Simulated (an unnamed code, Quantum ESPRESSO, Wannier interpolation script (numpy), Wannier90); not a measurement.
# Spin Hall response of 1T WSeTe monolayer, part 2 of 3

How well does 1T WSeTe monolayer turn a charge current into a spin current?

Quantum ESPRESSO and Wannier90; PBE, plane waves, spinors with spin–orbit coupling; Wannier interpolation.

So far. Step 4 (The state with spin–orbit coupling): The run, held to time reversal, converged; its Fermi energy lies at 3.36 eV on this program's zero.

## (8) Wannier90

Level of this step: PBE plane-wave DFT on spinors with spin-orbit coupling, PseudoDojo norm-conserving fully relativistic potentials; Wannier functions (Wannier90).

The subspace is chosen for smoothness across the zone with the frozen states kept; with no localisation steps the functions are the projections of the trial orbitals on that subspace.

w.win reads:

```
num_wann = 28
num_bands = 94
exclude_bands = 1-28
dis_win_max = 23.21
dis_froz_max = 6.5
dis_num_iter = 100
dis_conv_tol = 1e-7
dis_mix_ratio = 0.8
num_iter = 0
conv_tol = 1e-6
conv_window = 4
num_print_cycles = 50
guiding_centres = true
spinors = true
spn_formatted = true
write_u_matrices = true
begin projections
f=-0.000000,0.000000,0.506635:s;d
f=0.333333,0.666667,0.606614:s;p
f=0.666667,0.333333,0.386751:s;p
end projections
begin unit_cell_cart
ang
 3.39469761 0.00000000 -0.00000000
 -1.69734880 2.93989437 -0.00000000
 -0.00000000 -0.00000000 16.35000000
end unit_cell_cart
begin atoms_frac
W -0.00000000 0.00000000 0.50663511
Se 0.33333333 0.66666667 0.60661385
Te 0.66666667 0.33333333 0.38675103
end atoms_frac
mp_grid = 5 5 1
begin kpoints
 0.0000000000 0.0000000000 0.0000000000
 0.0000000000 0.2000000000 0.0000000000
 0.0000000000 0.4000000000 0.0000000000
 ... (the rest of the uniform mesh)
end kpoints
```

Started as:

```sh
$ OMP_NUM_THREADS=1 mpirun -n 4 wannier90.x w > wannier90.out
```

What it wrote:

```text
[excerpt: banners, tables of k-points and intermediate centres left out]
                                    SYSTEM
                                    ------
                              Lattice Vectors (Ang)
                    a_1     3.394698   0.000000  -0.000000
                    a_2    -1.697349   2.939894  -0.000000
                    a_3    -0.000000  -0.000000  16.350000
                   Unit Cell Volume:     163.17386  (Ang^3)
                        Reciprocal-Space Vectors (Ang^-1)
                    b_1     1.850882   1.068607   0.000000
                    b_2     0.000000   2.137215   0.000000
                    b_3     0.000000   0.000000   0.384293
 *----------------------------------------------------------------------------*
 |   Site       Fractional Coordinate          Cartesian Coordinate (Ang)     |
 +----------------------------------------------------------------------------+
 | w    1   0.00000   0.00000   0.50664   |   -0.00000   0.00000   8.28348    |
 | se   1   0.33333   0.66667   0.60661   |   -0.00000   1.95993   9.91814    |
 | te   1   0.66667   0.33333   0.38675   |    1.69735   0.97996   6.32338    |
 *----------------------------------------------------------------------------*
                                ------------
[... cut ...]
  WF centre and spread   10  ( -0.000000, -0.033811,  8.288910 )     1.68492206
  WF centre and spread   11  (  0.000000,  0.034263,  8.288910 )     1.68495014
  WF centre and spread   12  (  0.000000,  0.034263,  8.288910 )     1.68495014
  WF centre and spread   13  ( -0.000016,  1.959939,  9.894325 )     1.34487985
  WF centre and spread   14  ( -0.000016,  1.959939,  9.894325 )     1.34487985
  WF centre and spread   15  ( -0.000000,  1.959930,  9.874151 )     2.50658598
  WF centre and spread   16  ( -0.000000,  1.959930,  9.874151 )     2.50658598
  WF centre and spread   17  (  0.000016,  1.986157,  9.844003 )     2.18111232
  WF centre and spread   18  (  0.000016,  1.986157,  9.844003 )     2.18111232
  WF centre and spread   19  ( -0.000000,  1.932360,  9.844003 )     2.18114613
  WF centre and spread   20  ( -0.000000,  1.932360,  9.844003 )     2.18114614
  WF centre and spread   21  (  1.697364,  0.979956,  6.331345 )     1.48474550
  WF centre and spread   22  (  1.697364,  0.979956,  6.331345 )     1.48474550
  WF centre and spread   23  (  1.697350,  0.979964,  6.260757 )     2.39022473
  WF centre and spread   24  (  1.697350,  0.979964,  6.260757 )     2.39022473
  WF centre and spread   25  (  1.697333,  1.008887,  6.219798 )     2.17759623
  WF centre and spread   26  (  1.697333,  1.008887,  6.219798 )     2.17759623
  WF centre and spread   27  (  1.697349,  0.949721,  6.219808 )     2.17763254
  WF centre and spread   28  (  1.697349,  0.949721,  6.219808 )     2.17763254
  Sum of centres and spreads ( 13.578790, 23.515363,226.207790 )    58.89772634
         Spreads (Ang^2)       Omega I      =    41.919894428
        ================       Omega D      =     0.378098242
                               Omega OD     =    16.599733617
    Final Spread (Ang^2)       Omega Total  =    58.897726287
 Writing checkpoint file w.chk... done
 *---------------------------------------------------------------------------*
 |                               PLOTTING                                    |
 *---------------------------------------------------------------------------*
 *===========================================================================*
 *===========================================================================*
 All done: wannier90 exiting
```

The job ended (4 MPI ranks of Intel Xeon Platinum 8375C at 2.90GHz (Ice Lake), shared host).

Wannier90's subspace iteration was stopped at its cap, which is common practice; the check of the interpolation is the first test of the model.

This step gave:

```yaml
gauge_invariant_spread: 41.92 Å²
diagonal_spread: 0.3781 Å²
off_diagonal_spread: 16.60 Å²
total_spread: 58.90 Å²
```

## (9) Check of the interpolation

Before any sum the model is held against the path.

w.win reads:

```
(the same file with)
geninterp = true
```

Started as:

```sh
$ OMP_NUM_THREADS=1 postw90.x w > geninterp.out
```

What it wrote:

```text
[excerpt: banners, tables of k-points and intermediate centres left out]
                                    SYSTEM
                                    ------
                              Lattice Vectors (Ang)
                    a_1     3.394698   0.000000  -0.000000
                    a_2    -1.697349   2.939894  -0.000000
                    a_3    -0.000000  -0.000000  16.350000
                   Unit Cell Volume:     163.17386  (Ang^3)
                        Reciprocal-Space Vectors (Ang^-1)
                    b_1     1.850882   1.068607   0.000000
                    b_2     0.000000   2.137215   0.000000
                    b_3     0.000000   0.000000   0.384293
 *----------------------------------------------------------------------------*
 |   Site       Fractional Coordinate          Cartesian Coordinate (Ang)     |
 +----------------------------------------------------------------------------+
 | w    1   0.00000   0.00000   0.50664   |   -0.00000   0.00000   8.28348    |
 | se   1   0.33333   0.66667   0.60661   |   -0.00000   1.95993   9.91814    |
 | te   1   0.66667   0.33333   0.38675   |    1.69735   0.97996   6.32338    |
 *----------------------------------------------------------------------------*
 *-------------------------------- POSTW90 -----------------------------------*
 |  Number of Wannier Functions               :                28             |
 |  Number of electrons per state             :                 1             |
 |  Scissor shift applied to conduction bands :             0.000             |
 |  Number of valence bands                   :       not defined             |
 |  Fermi energy (eV)                         :             0.000             |
 |  Output verbosity (1=low, 5=high)          :                 1             |
[... cut ...]
 *----------------------------------------------------------------------------*
 *----------------------------------------------------------------------------*
 *------------------------Generic Band Interpolation--------------------------*
 |  Compute Properties at given k-points      :                 T             |
 |  Calculate band gradients                  :                 F             |
 |  Write data into a single file             :                 T             |
 *----------------------------------------------------------------------------*
 *---------------------------------- K-MESH ----------------------------------*
 +----------------------------------------------------------------------------+
 |                    Distance to Nearest-Neighbour Shells                    |
 |                    ------------------------------------                    |
 |          Shell             Distance (Ang^-1)          Multiplicity         |
 |          -----             -----------------          ------------         |
 +----------------------------------------------------------------------------+
 | The b-vectors are chosen automatically                                     |
 | The following shells are used:                       1,  2                 |
 +----------------------------------------------------------------------------+
 |                        Shell   # Nearest-Neighbours                        |
 |                        -----   --------------------                        |
 |                          1               2                                 |
 |                          2               6                                 |
 +----------------------------------------------------------------------------+
 | Completeness relation is fully satisfied [Eq. (B1), PRB 56, 12847 (1997)]  |
 +----------------------------------------------------------------------------+
 |                  b_k Vectors (Ang^-1) and Weights (Ang^2)                  |
 |                  ----------------------------------------                  |
 |            No.         b_k(x)      b_k(y)      b_k(z)        w_b           |
 |            ---        --------------------------------     --------        |
 +----------------------------------------------------------------------------+
 |                           b_k Directions (Ang^-1)                          |
 |                           -----------------------                          |
 |            No.           x           y           z                         |
 |            ---        --------------------------------                     |
 +----------------------------------------------------------------------------+
 Reading restart information from file w.chk :
 written on   at 23:30:58 ... done
 *---------------------------------------------------------------------------*
 |                      Generic Band Interpolation routines                  |
 *---------------------------------------------------------------------------*
 |                                All done.                                  |
 *---------------------------------------------------------------------------*
 *===========================================================================*
 *===========================================================================*
 All done: postw90 exiting
```

Wannier model against the run's bands. Electronic bands along the path, in eV, zero at the Fermi level; # counts the bands kept:

| point | #11 | #12 | #13 | #14 | #15 | #16 | #17 | #18 |
| --- | --- | --- | --- | --- | --- | --- | --- | --- |
| Γ | -0.63 | -0.63 | -0.56 | -0.56 | 0.58 | 0.58 | 1.15 | 1.15 |
| halfway | -1.55 | -1.47 | -1.29 | -1.25 | 0.37 | 0.47 | 1.19 | 1.25 |
| M | -2.00 | -2.00 | -1.01 | -1.01 | 1.07 | 1.07 | 1.36 | 1.36 |
| halfway | -3.00 | -2.95 | -0.75 | -0.72 | 0.83 | 1.01 | 1.22 | 1.45 |
| K | -3.51 | -3.46 | -0.03 | 0.08 | 0.39 | 0.60 | 0.91 | 0.99 |
| halfway | -2.24 | -2.11 | -0.91 | -0.71 | -0.05 | 0.30 | 1.17 | 1.34 |
| Γ | -0.63 | -0.63 | -0.56 | -0.56 | 0.58 | 0.58 | 1.15 | 1.15 |

The same for DFT:

| point | #11 | #12 | #13 | #14 | #15 | #16 | #17 | #18 |
| --- | --- | --- | --- | --- | --- | --- | --- | --- |
| Γ | -0.63 | -0.63 | -0.56 | -0.56 | 0.58 | 0.58 | 1.15 | 1.15 |
| M | -2.02 | -2.02 | -1.06 | -1.06 | 1.19 | 1.19 | 1.53 | 1.53 |
| K | -3.59 | -3.53 | -0.08 | 0.01 | 0.30 | 0.53 | 0.82 | 0.87 |
| Γ | -0.63 | -0.63 | -0.56 | -0.56 | 0.58 | 0.58 | 1.15 | 1.15 |

Read from the output:

| Item | Value |
| --- | --- |
| miss along the path near the Fermi energy, r.m.s. | 0.0566 eV |
| miss along the path near the Fermi energy, largest | 0.2385 eV |

(Part 2 of 3 ends here.)

[Logs and program files are shortened in this print: banners, set-up blocks, solver, clock and traceback lines can be left out without a mark of their own.]

[Logs are printed without paths, hosts, clocks, repeated set-up lines and the standing remarks that a program may print on its own settings, such as how far it seeks lower states.]

[Hosts, paths, dates, database ids (printed as entryN), source tags and the programs' standing remarks are cut or masked in the printed files.]

[Where a cell is said to come from a database of computed structures, the database is the Materials Project.]

[Lattice constants of own cells that a recipe calls measured were typed without a cited source.]

[This study's Quantum ESPRESSO runs used version 7.5.]
